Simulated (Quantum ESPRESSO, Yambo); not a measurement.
Related calculations, starting from MoSeS (2H monolayer (Janus)).

The cell holds 3 atoms: 1 Mo, 1 S and 1 Se. Its edges and angles: a = 3.252 Å, b = 3.252 Å, c = 16.000 Å, α = 90.0°, β = 90.0°, γ = 120.0°. Vacuum lies along c.

```
Mo S Se
1.0
     3.25209    0.00000    0.00000
    -1.62605    2.81640    0.00000
     0.00000    0.00000   16.00000
Mo S Se
1 1 1
Direct
  0.33333 0.66667 0.50369
  0.66667 0.33333 0.59919
  0.66667 0.33333 0.39712
```

The structure was relaxed with PBE. The runs that relaxed it are not among those shown.

Binding of the lowest exciton below the direct gap on several meshes. Program: Yambo 5.3.0.

| run | 100 / in-plane k points | binding (eV) |
| --- | --- | --- |
| 15×15×1 | 0.4444 | 0.530 |
| 9×9×1 | 1.235 | 0.650 |
| 6×6×1 | 2.778 | 0.726 |

Question: Fit the values against 100 / in-plane k points by a straight line and predict the withheld run, 12×12×1 (100 / in-plane k points = 0.6944). How good is the prediction?

Least squares: the means are x = 1.486 and y = 0.636 eV; Σ(x − x̄)(y − ȳ) = 0.2231 and Σ(x − x̄)² = 2.817, so the slope is 0.07921.

binding: 0.518 +0.0792 x eV, with an r.m.s. residual of 0.025 eV. It predicts 0.573 eV; the run gave 0.578 eV, a miss of +0.005 eV, 3 % of the range of the series. The miss is well under the scatter of the fit, which is partly luck.

With all rows in place the slope between neighbours lies between +0.04948 and +0.1909, so the series is no line and its intercept is not to be trusted; the two rows nearest to it give 0.446 eV.

Limits: not at the basis limit; no spin-orbit coupling.

Wall times in the study that this comes from, which may hold more runs than are used here (PBE, MoSeS, 3 atoms, cutoff 104 Ry), on shared hosts:

| program | run | k-mesh | bands | hardware | wall time |
| --- | --- | --- | --- | --- | --- |
| Quantum ESPRESSO's pw.x | SCF | 12×12×1 | – | 8 MPI ranks of Arm Neoverse V2 | 31 s |
| Quantum ESPRESSO's pw.x | states at fixed density | 9×9×1 | 39 | 8 MPI ranks of Arm Neoverse V2 | 6.4 s |
| Quantum ESPRESSO's pw.x | states at fixed density | 12×12×1 | 39 | 8 MPI ranks of Arm Neoverse V2 | 9.6 s |
| Quantum ESPRESSO's pw.x | states at fixed density | 15×15×1 | 39 | 8 MPI ranks of Arm Neoverse V2 | 14 s |

Each time is that of one step. Some steps read the files of earlier runs, which need not all be listed here.

[Paths, hosts, dates, memory and timing lines, banners, echoed tables and standing remarks are left out of the program output.]

[Logs are printed without paths, hosts, clocks, repeated set-up lines and the standing remarks that a program may print on its own settings, such as how far it seeks lower states.]

[Runs of the session that timed out or met a known fault of the program may be left out.]

[Hosts, paths, dates, database ids (printed as entryN), source tags and the programs' standing remarks are cut or masked in the printed files.]

[This study's Quantum ESPRESSO runs used version 7.5.]
